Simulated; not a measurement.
# PtSe2 monolayer (1T): phonons and vibrational spectra

Aim: the vibrations of PtSe2 monolayer (1T), their spectra, and whether the structure is stable.

Method: DFT PBEsol, scalar-relativistic, plane waves, PAW; PAW set soft_1.

## (1) Starting point

The cell holds 3 atoms: 1 Pt and 2 Se. Its edges and angles: a = 3.650 Å, b = 3.650 Å, c = 20.000 Å, α = 90.0°, β = 90.0°, γ = 120.0°. It derives from PtSe2. Vacuum lies along c.

## (2) Coarse relaxation

The start is far from rest, so a relaxation with loose tolerances brings it close first.

The program solves this slab on a cell height of its own, 29.9 Å, in place of the one typed.

The input, input.yaml:

```yaml
crystal:
  lattice:
    - [3.65, 0.0, 0.0]
    - [-1.825, 3.16099, 0.0]
    - [0.0, 0.0, 20.0]
  atoms:
    - { symbol: Pt, position: [0.0, 0.0, 0.5] }
    - { symbol: Se, position: [0.333333, 0.666667, 0.57659] }
    - { symbol: Se, position: [0.666667, 0.333333, 0.42341] }
  periodic: [true, true, false]
kpoints:
  mp_grid: { grid: [6, 6, 1] }
hamiltonian:
  xc: pbesol
  pseudopotentials: { kind: paw, paw: { folder: soft_1 }, xc_functional: pbe }
scf:
  occupations: { method: gaussian, width: 0.1 }
output:
  forces: true
  stress: true
  eigenvalues: true
relax:
  adjacent_minimum: "off"
  f_tol: 0.05
  max_steps: 80
  cell: { stress_2d_tol: 0.02 }
```

On the command line:

```
dft run input.yaml --threads 4 --pin off --max-ram 16384MiB --backend cpu --events-out ev --progress --plain --runs-dir out
```

Numbers of over 12 decimals in the logs are rounded to 6 here.

Log:

```text
[...]
F+E_penalty+E_count = -23234.92172016 eV   max|allowed force component| = 8.505e-5 eV/Å   (the final SCF, on the basis selected at the relaxed cell)
  cell:  # Å, volume = 355.3531 Å³
    - [3.702812, 0.0, 0]
    - [-1.851406, 3.206729, 0]
    - [0, 0, 29.927200]
  atoms:
    - { symbol: Pt, position: [0, 0, 0.334144] }
    - { symbol: Se, position: [0.333333, 0.666667, 0.377342] }
    - { symbol: Se, position: [0.666667, 0.333333, 0.290946] }
[key lines of the parts left out:]
SCF converged after 7 iterations
Free energy (F): -23234.921720 eV
Fermi energy:    -4.907042 eV
P = ½ c Tr σ = 0.0002 N/m
```

It took 13 s on 4 threads of Arm Neoverse V1, shared host; peak memory 0.68 GiB.

The steps of the relaxation:

```
step  energy less that of the first step (eV)  largest force component (eV/Å)  volume (Å³)
   1                                   0.0000                          2.0960       345.29
   2                                  -0.4619                          0.0408       342.81
   3                                  -0.4832                          0.0191       352.63
   4                                  -0.4841                          0.0041       355.27
  5*                                  -0.4846                          0.0038       355.27
   6                                  -0.4846                          0.0001       355.35
  7*                                  -0.4846                          0.0001       355.35
```

Relaxation steps marked * repeat the geometry before them on a plane-wave basis chosen anew for their cell, so energy and pressure can jump there.

The run keeps the 12 symmetry operations that it works with, so distortions that break them were not tested.

```
cell as run  before  after  change
      a (Å)   3.650  3.703  +1.4 %
      b (Å)   3.650  3.703  +1.4 %
```

The atoms that moved most (Å, along periodic axes as changes of fractional coordinates times the final cell, across vacuum about the mean position):

```
atom     dx     dy      dz  length
 Se2  0.000  0.000  -0.239   0.239
 Se3  0.000  0.000   0.239   0.239
```

The relaxed structure:

```xyz
3
Lattice="3.7028 0.0000 0.0000 -1.8514 3.2067 0.0000 0.0000 0.0000 29.9272" Properties=species:S:1:pos:R:3
Pt    0.0000    0.0000   10.0000
Se    0.0000    2.1378   11.2928
Se    1.8514    1.0689    8.7072
```

A gap read on the k-mesh alone can miss the band edges.

This step gave:

* gap on the k-mesh: 1.690 eV
* direct gap on mesh: 1.763 eV
* area per atom: 3.958 Å²

The relaxation ends with a largest force component of 8.5e-5 eV/Å.

## (3) Relaxation

The cell and atoms are relaxed, since residual forces and stress would shift the frequencies.

The input, input.yaml:

```yaml
crystal:
  lattice:
    - [3.7028121544, 0.0, 0.0]
    - [-1.8514060772, 3.2067293912, 0.0]
    - [0.0, 0.0, 29.9272]
  atoms:
    - { symbol: Pt, position: [0.0, 0.0, 0.3341441899] }
    - { symbol: Se, position: [0.3333333333, 0.6666666667, 0.3773420932] }
    - { symbol: Se, position: [0.6666666667, 0.3333333333, 0.2909462866] }
  periodic: [true, true, false]
kpoints:
  mp_grid: { grid: [9, 9, 1] }
hamiltonian:
  xc: pbesol
  pseudopotentials: { kind: paw, paw: { folder: soft_1 }, xc_functional: pbe }
scf:
  occupations: { method: gaussian, width: 0.02 }
output:
  forces: true
  stress: true
  eigenvalues: true
  write_density: true
  write_potential: true
  elf: true
  volumetric_format: npy
relax:
  adjacent_minimum: "off"
  f_tol: 0.005
  max_steps: 80
  cell: { stress_2d_tol: 0.02 }
```

Log:

```text
[...]
Crystal: 3 atoms, lattice volume = 355.353 Å³
Basis set: ecut = 420 eV, 6965 PW (Γ), exchange–correlation on 50×50×432 points (8 copies of the dense FFT grid, shifted against one another)
Bands: 30, of which v1, the nominal top of the filled ones, is band 25 counted from 1 (24 counted from 0)
Symmetry: 12 space group operations
[...]
k-points: 12 of 81
[...]
SCF iter   1: F=—  HF=-23235.816513 eV  |F-HF|=—  |Δ(HF+E_count)|=         —  Δρ=3.43e-2  dr2=4.52e0  ethr=3.10e-3  ⟨swp⟩=14.4  Hψ=2318  notcnv=0
[...]
SCF iter  10: F=-23234.922586 eV  HF=-23234.922586 eV  |F-HF|=2.40e-10  |Δ(HF+E_count)|=   1.64e-9  Δρ=1.33e-7  dr2=5.38e-11  ethr=3.50e-11  ⟨swp⟩=9.9  Hψ=2655  notcnv=0
SCF 1 converged in 10 iterations: F = -23234.922586 eV  dr2 = 5.38e-11
[...]
relax step   1: F+E_penalty+E_count = -23234.92258589 eV  Δ(F+E_penalty+E_count) = +0.000e0 eV  max|allowed force component| = 1.422e-2 eV/Å  Δτ_max = 0.0000 Å  P = -0.023 N/m  Ω = 355.353 Å³  fix = [c, alpha, beta]  reactions: c -0.000 N/m  (10 SCF iters, dr2 threshold 1.00e-7 eV, accepted)
Crystal: 3 atoms, lattice volume = 354.850 Å³
[...]
SCF iter   6: F=-23234.922635 eV  HF=-23234.922635 eV  |F-HF|=1.61e-9  |Δ(HF+E_count)|=   1.10e-8  Δρ=4.80e-7  dr2=1.70e-9  ethr=2.53e-11  ⟨swp⟩=16.6  Hψ=3192  notcnv=0
SCF 2 converged in 6 iterations: F = -23234.922635 eV  dr2 = 1.70e-9
relax step   2: F+E_penalty+E_count = -23234.92263460 eV  Δ(F+E_penalty+E_count) = -4.871e-5 eV  max|allowed force component| = 1.651e-2 eV/Å  Δτ_max = 0.0040 Å  P = -0.045 N/m  Ω = 354.850 Å³  energy of the carried Pulay correction = +2.215e-5 eV  fix = [c, alpha, beta]  reactions: c -0.000 N/m  (6 SCF iters, dr2 threshold 1.26e-8 eV, accepted)
Crystal: 3 atoms, lattice volume = 354.932 Å³
[...]
SCF iter   5: F=-23234.922653 eV  HF=-23234.922653 eV  |F-HF|=8.73e-10  |Δ(HF+E_count)|=   9.78e-9  Δρ=1.03e-6  dr2=6.15e-9  ethr=3.41e-11  ⟨swp⟩=9.8  Hψ=2635  notcnv=0
SCF 3 converged in 5 iterations: F = -23234.922653 eV  dr2 = 6.15e-9
relax step   3: F+E_penalty+E_count = -23234.92265273 eV  Δ(F+E_penalty+E_count) = -1.813e-5 eV  max|allowed force component| = 1.682e-3 eV/Å  Δτ_max = 0.0015 Å  P = -0.013 N/m  Ω = 354.932 Å³  energy of the carried Pulay correction = +1.853e-5 eV  fix = [c, alpha, beta]  reactions: c -0.000 N/m  (5 SCF iters, dr2 threshold 1.70e-8 eV, accepted)
[...]
SCF iter   7: F=-23234.922636 eV  HF=-23234.922636 eV  |F-HF|=2.29e-10  |Δ(HF+E_count)|=  9.82e-11  Δρ=1.70e-8  dr2=9.15e-13  ethr=1.00e-12  ⟨swp⟩=11.4  Hψ=2306  notcnv=0
SCF 4 converged in 7 iterations: F = -23234.922636 eV  dr2 = 9.15e-13
relax step   4: F+E_penalty+E_count = -23234.92263559 eV  Δ(F+E_penalty+E_count) = +1.714e-5 eV  max|allowed force component| = 1.682e-3 eV/Å  Δτ_max = 0.0000 Å  P = -0.013 N/m  Ω = 354.932 Å³  fix = [c, alpha, beta]  reactions: c -0.000 N/m  stress off target by 1.31e-2 N/m on what of the cell is left free  SCF on the basis re-selected at this cell (its energy is not comparable with the rows above)  (7 SCF iters)
basis re-selected at this cell: Δ(F+E_penalty+E_count) = +1.714e-5 eV, ΔP = -0.000 N/m vs the last step (what re-selecting the basis moved, of the pressure what is left beyond the Pulay correction that the steps carried, after the strain that the cell walked since its last selection, with what the two solves' SCF thresholds leave and, on support functions, any second-order correction that the steps lacked; it is no m [...]
SCF converged after 7 iterations
Free energy (F): -23234.922636 eV
[...]
Internal energy: -23234.922636 eV  (E = F + TS)
E sigma→0 (E₀):  -23234.922636 eV
Fermi energy:    -5.035104 eV
[...]
--- Forces (eV/Å), atoms counted from 1 ---
  atom   1  Pt     0.00000000     0.00000000     0.00000000
  atom   2  Se    -0.00000000    -0.00000000    -0.00168233
  atom   3  Se     0.00000000     0.00000000     0.00168233
  max |Σ_I F_I| component: 1.16e-18 eV/Å
--- 2D stress c σ (N/m, compression-positive) ---
       -0.013061       0.000000      -0.000000
       -0.000000      -0.013061       0.000000
       -0.000000       0.000000      -0.000000
  P = ½ c Tr σ = -0.0131 N/m
--- Band table (eV; the first three rows and the last of 12) ---
  k-point 0: bands = [... 21 lower, -6.9631, -6.3547, -5.7335, -5.7335, -2.6483, -2.6483, -1.0969 (-1.0970°), -0.4968, ... 1 higher]
  k-point 1: bands = [... 21 lower, -7.3923, -6.1222, -5.8064, -5.7383, -3.4810, -2.8468, -0.6554 (-0.6557°), -0.2044, ... 1 higher]
  k-point 2: bands = [... 21 lower, -7.9280, -6.1369, -5.9753, -5.8858, -4.3364, -3.0726, -0.0235 (-0.0238°), 0.1946, ... 1 higher]
  k-point 11: bands = [... 21 lower, -8.3346, -8.0461, -6.7128, -6.7128, -3.8929, -3.8929, 0.4746, 2.5022, ... 1 higher]
  ° read free of the cell's end (the report's vacuum.weakly_bound_levels)
--- Relaxed structure (3 steps of the walk, 3 accepted, 1 SCFs on fresh bases) ---
[...]
cell:  # Å, volume = 354.9323 Å³
    - [3.700619, 0.0, 0]
    - [-1.850309, 3.204830, 0]
    - [0, 0, 29.9272]
  atoms:
    - { symbol: Pt, position: [0, 0, 0.3341441899] }
    - { symbol: Se, position: [0.333333, 0.666667, 0.377428] }
    - { symbol: Se, position: [0.666667, 0.333333, 0.290860] }
```

It took 12 s on 4 threads; peak memory 0.74 GiB.

Little changed from the start: no atom moved by 0.005 Å and no cell edge by 0.1 %.

Numbers from this step:

* gap on the k-mesh: 1.397 eV
* direct gap on mesh: 1.549 eV
* area per atom: 3.953 Å²

Electrostatic potential energy in the ac plane at fractional y = 0.333, with atoms of Se within 0.2 Å of it. With pseudopotentials it is smooth inside the atoms' cores, unlike the true potential.

Ten even steps from '0' (-10 eV) to '9' (0 eV), each cell a mean:
```
99999999999999
99999999999999
99999999999999
99999999999999
99999999999999
99999999999999
99999999999999
99999999999999
99999999999999
99999999999999
99999999999999
99999999999999
99999999999999
99999999999999
54335678898887
30002467777775
44444310233001
78887521233124
99999999999999
99999999999999
99999999999999
99999999999999
99999999999999
99999999999999
```
Columns run along a (3.7 Å; values clipped at the 3rd and 97th percentile), rows up along c (29.9 Å). Atoms in or near the plane, at fractional coordinates: Se at (0.67, 0.29).

Valence density in the ac plane at fractional y = 0.333, with atoms of Se within 0.2 Å of it. It is the smooth field of the valence electrons, not physical close to the nuclei.

Values in e/Å³, 24 rows by 14 columns, each cell a mean:
```
 0  0  0  0  0  0  0  0  0  0  0  0  0  0
 0  0  0  0  0  0  0  0  0  0  0  0  0  0
 0  0  0  0  0  0  0  0  0  0  0  0  0  0
 0  0  0  0  0  0  0  0  0  0  0  0  0  0
 0  0  0  0  0  0  0  0  0  0  0  0  0  0
 0  0  0  0  0  0  0  0  0  0  0  0  0  0
 0  0  0  0  0  0  0  0  0  0  0  0  0  0
 0  0  0  0  0  0  0  0  0  0  0  0  0  0
 0  0  0  0  0  0  0  0  0  0  0  0  0  0
 0  0  0  0  0  0  0  0  0  0  0  0  0  0
 0  0  0  0  0  0  0  0  0  0  0  0  0  0
 0  0  0  0  0  0  0  0  0  0  0  0  0  0
 0  0  0  0  0  0  0  0  0  0  0  0  0  0
 0  0  0  0  0  0  0  0  0  0  0  0  0  0
 0  0  0  0  0  0  0  0  0  0  0  0  0  0
 0  1  1  1  0  0  0  0  0  0  0  0  0  0
 0  0  0  0  0  0  1  1  7 14 10  2  1  0
 0  0  0  0  0  0  0  1  4  9  6  2  1  0
 0  0  0  0  0  0  0  0  0  0  0  0  0  0
 0  0  0  0  0  0  0  0  0  0  0  0  0  0
 0  0  0  0  0  0  0  0  0  0  0  0  0  0
 0  0  0  0  0  0  0  0  0  0  0  0  0  0
 0  0  0  0  0  0  0  0  0  0  0  0  0  0
 0  0  0  0  0  0  0  0  0  0  0  0  0  0
```
Columns run along a (3.7 Å), rows up along c (29.9 Å). Atoms in or near the plane, at fractional coordinates: Se at (0.67, 0.29).

ELF in the ac plane at fractional y = 0.333, with atoms of Se within 0.2 Å of it. It is the smooth field of the valence electrons, not physical close to the nuclei.

Values, 24 rows by 14 columns, each cell a mean:
```
0.00 0.00 0.00 0.00 0.00 0.00 0.00 0.00 0.00 0.00 0.00 0.00 0.00 0.00
0.00 0.00 0.00 0.00 0.00 0.00 0.00 0.00 0.00 0.00 0.00 0.00 0.00 0.00
0.00 0.00 0.00 0.00 0.00 0.00 0.00 0.00 0.00 0.00 0.00 0.00 0.00 0.00
0.00 0.00 0.00 0.00 0.00 0.00 0.00 0.00 0.00 0.00 0.00 0.00 0.00 0.00
0.00 0.00 0.00 0.00 0.00 0.00 0.00 0.00 0.00 0.00 0.00 0.00 0.00 0.00
0.00 0.00 0.00 0.00 0.00 0.00 0.00 0.00 0.00 0.00 0.00 0.00 0.00 0.00
0.00 0.00 0.00 0.00 0.00 0.00 0.00 0.00 0.00 0.00 0.00 0.00 0.00 0.00
0.00 0.00 0.00 0.00 0.00 0.00 0.00 0.00 0.00 0.00 0.00 0.00 0.00 0.00
0.00 0.00 0.00 0.00 0.00 0.00 0.00 0.00 0.00 0.00 0.00 0.00 0.00 0.00
0.00 0.00 0.00 0.00 0.00 0.00 0.00 0.00 0.00 0.00 0.00 0.00 0.00 0.00
0.00 0.00 0.00 0.00 0.00 0.00 0.00 0.00 0.00 0.00 0.00 0.00 0.00 0.00
0.00 0.00 0.00 0.00 0.00 0.00 0.00 0.00 0.00 0.00 0.00 0.00 0.00 0.00
0.01 0.01 0.02 0.01 0.01 0.01 0.00 0.00 0.00 0.00 0.00 0.00 0.00 0.00
0.19 0.26 0.30 0.28 0.22 0.14 0.06 0.02 0.01 0.01 0.01 0.01 0.04 0.09
0.54 0.64 0.68 0.66 0.58 0.42 0.23 0.10 0.03 0.01 0.02 0.05 0.16 0.33
0.36 0.42 0.45 0.44 0.39 0.32 0.22 0.15 0.12 0.12 0.12 0.14 0.19 0.27
0.38 0.29 0.26 0.27 0.33 0.49 0.63 0.63 0.49 0.40 0.44 0.59 0.64 0.56
0.41 0.16 0.06 0.10 0.30 0.60 0.77 0.80 0.74 0.69 0.71 0.78 0.79 0.70
0.09 0.02 0.01 0.01 0.05 0.18 0.36 0.48 0.56 0.59 0.58 0.51 0.41 0.26
0.00 0.00 0.00 0.00 0.00 0.01 0.02 0.03 0.04 0.05 0.05 0.04 0.02 0.01
0.00 0.00 0.00 0.00 0.00 0.00 0.00 0.00 0.00 0.00 0.00 0.00 0.00 0.00
0.00 0.00 0.00 0.00 0.00 0.00 0.00 0.00 0.00 0.00 0.00 0.00 0.00 0.00
0.00 0.00 0.00 0.00 0.00 0.00 0.00 0.00 0.00 0.00 0.00 0.00 0.00 0.00
0.00 0.00 0.00 0.00 0.00 0.00 0.00 0.00 0.00 0.00 0.00 0.00 0.00 0.00
```
Columns run along a (3.7 Å), rows up along c (29.9 Å). Atoms in or near the plane, at fractional coordinates: Se at (0.67, 0.29).

## (4) Tight relaxation

Phonons need a cell at rest on their own settings, so the relaxation is repeated with tight tolerances on forces and stress on the k mesh and occupations of the first response run.

input.yaml, the sections that differ from step 3:

```yaml
crystal:
  lattice:
    - [3.700618999, 0.0, 0.0]
    - [-1.8503094995, 3.2048300628, 0.0]
    - [0.0, 0.0, 29.9272]
  atoms:
    - { symbol: Pt, position: [0.0, 0.0, 0.3341441899] }
    - { symbol: Se, position: [0.3333333333, 0.6666666667, 0.377428185] }
    - { symbol: Se, position: [0.6666666667, 0.3333333333, 0.2908601948] }
  periodic: [true, true, false]
kpoints:
  mp_grid: { grid: [12, 12, 1] }
scf:
  occupations: { method: fixed }
relax:
  adjacent_minimum: "off"
  f_tol: 0.001
  max_steps: 60
  cell: { stress_2d_tol: 0.002 }
# hamiltonian, output: as in step 3
```

Log:

```text
[...]
Crystal: 3 atoms, lattice volume = 354.932 Å³
Basis set: ecut = 420 eV, 6965 PW (Γ), exchange–correlation on 50×50×432 points (8 copies of the dense FFT grid, shifted against one another)
Bands: 30, of which v1, the nominal top of the filled ones, is band 25 counted from 1 (24 counted from 0)
Symmetry: 12 space group operations
[...]
k-points: 19 of 144
[...]
° read free of the cell's end (the report's vacuum.weakly_bound_levels)
--- Relaxed structure (3 steps of the walk, 3 accepted, 1 SCFs on fresh bases) ---
[...]
cell:  # Å, volume = 354.8629 Å³
    - [3.700258, 0, 0.0]
    - [-1.850129, 3.204517, 0.0]
    - [0.0, 0.0, 29.9272]
  atoms:
    - { symbol: Pt, position: [0, 0, 0.3341441899] }
    - { symbol: Se, position: [0.333333, 0.666667, 0.377429] }
    - { symbol: Se, position: [0.666667, 0.333333, 0.290859] }
[key lines of the parts left out:]
SCF converged after 10 iterations
Free energy (F): -23234.923124 eV
Fermi energy:    -5.730634 eV
P = ½ c Tr σ = 0.0002 N/m
```

Elapsed: 19 s, on 4 threads; peak memory 0.76 GiB; 73 s of CPU time.

Little changed from the start: no atom moved by 0.005 Å and no cell edge by 0.1 %.

This step gave:

```yaml
gap_on_the_k_mesh: 1.417 eV
direct_gap_on_mesh: 1.636 eV
```

Electrostatic potential energy in the ac plane at fractional y = 0.000, with atoms of Pt within 0.2 Å of it. With pseudopotentials it is smooth inside the atoms' cores, unlike the true potential.

Ten even steps from '_' (-16 eV) to '@' (0 eV), each cell a mean:
```
@@@@@@@@@@@@@@@@@@@@@@@@@@@@
@@@@@@@@@@@@@@@@@@@@@@@@@@@@
@@@@@@@@@@@@@@@@@@@@@@@@@@@@
@@@@@@@@@@@@@@@@@@@@@@@@@@@@
@@@@@@@@@@@@@@@@@@@@@@@@@@@@
@@@@@@@@@@@@@@@@@@@@@@@@@@@@
@@@@@@@@@@@@@@@@@@@@@@@@@@@@
@@@@@@@@@@@@@@@@@@@@@@@@@@@@
@@@@@@@@@@@@@@@@@@@@@@@@@@@@
@@@@@@@@@@@@@@@@@@@@@@@@@@@@
@@@@@@@@@@@@@@@@@@@@@@@@@@@@
@@@@@@@@@@@@@@@@@@@@@@@@@@@@
@@@@@@@@@@@@@@@@@@@@@@@@@@@@
@@@@@@@@@@@@@@@@@@@@@@@@@@@@
%%%%%%%%##**++++**##%%%%%%%%
______..==**********--..____
....::--++**++++****==::....
@@@@@@%%%%##****####%%@@@@@@
@@@@@@@@@@@@@@@@@@@@@@@@@@@@
@@@@@@@@@@@@@@@@@@@@@@@@@@@@
@@@@@@@@@@@@@@@@@@@@@@@@@@@@
@@@@@@@@@@@@@@@@@@@@@@@@@@@@
@@@@@@@@@@@@@@@@@@@@@@@@@@@@
@@@@@@@@@@@@@@@@@@@@@@@@@@@@
```
Columns run along a (3.7 Å; values clipped at the 3rd and 97th percentile), rows up along c (29.9 Å). Atoms in or near the plane, at fractional coordinates: Pt at (0.00, 0.33).

Valence density in the ac plane at fractional y = 0.000, with atoms of Pt within 0.2 Å of it. It is the smooth field of the valence electrons, not physical close to the nuclei.

Ten steps, logarithmic in the rise over the least value, from '0' (0.00 × 1e0 e/Å³) to '9' (6.54 × 1e0 e/Å³), each cell a mean:
```
00000000000000
00000000000000
00000000000000
00000000000000
00000000000000
00000000000000
00000000000000
00000000000000
00000000000000
00000000000000
00000000000000
00000000000000
00000000000000
00000000000000
22222333322222
99864333334689
98754333334678
11112223222111
00000000000000
00000000000000
00000000000000
00000000000000
00000000000000
00000000000000
```
Columns run along a (3.7 Å), rows up along c (29.9 Å). Atoms in or near the plane, at fractional coordinates: Pt at (0.00, 0.33).

ELF in the ac plane at fractional y = 0.000, with atoms of Pt within 0.2 Å of it. It is the smooth field of the valence electrons, not physical close to the nuclei.

Ten even steps from '0' (0.00) to '9' (0.66), each cell a mean:
```
00000000000000
00000000000000
00000000000000
00000000000000
00000000000000
00000000000000
00000000000000
00000000000000
00000000000000
00000000000000
00000000000000
00000000000000
00000000000000
00001344421000
22236899985322
87655555555568
76555666665567
11135899975211
00001233210000
00000000000000
00000000000000
00000000000000
00000000000000
00000000000000
```
Columns run along a (3.7 Å), rows up along c (29.9 Å). Atoms in or near the plane, at fractional coordinates: Pt at (0.00, 0.33).

The largest force component left is 0.078 meV/Å, within the tolerances set.

(Continued in part 2 of 3.)

[Logs are printed without paths, hosts, clocks, repeated set-up lines and the standing remarks that a program may print on its own settings, such as how far it seeks lower states.]

[Hosts, paths, dates, database ids (printed as entryN), source tags and the programs' standing remarks are cut or masked in the printed files.]
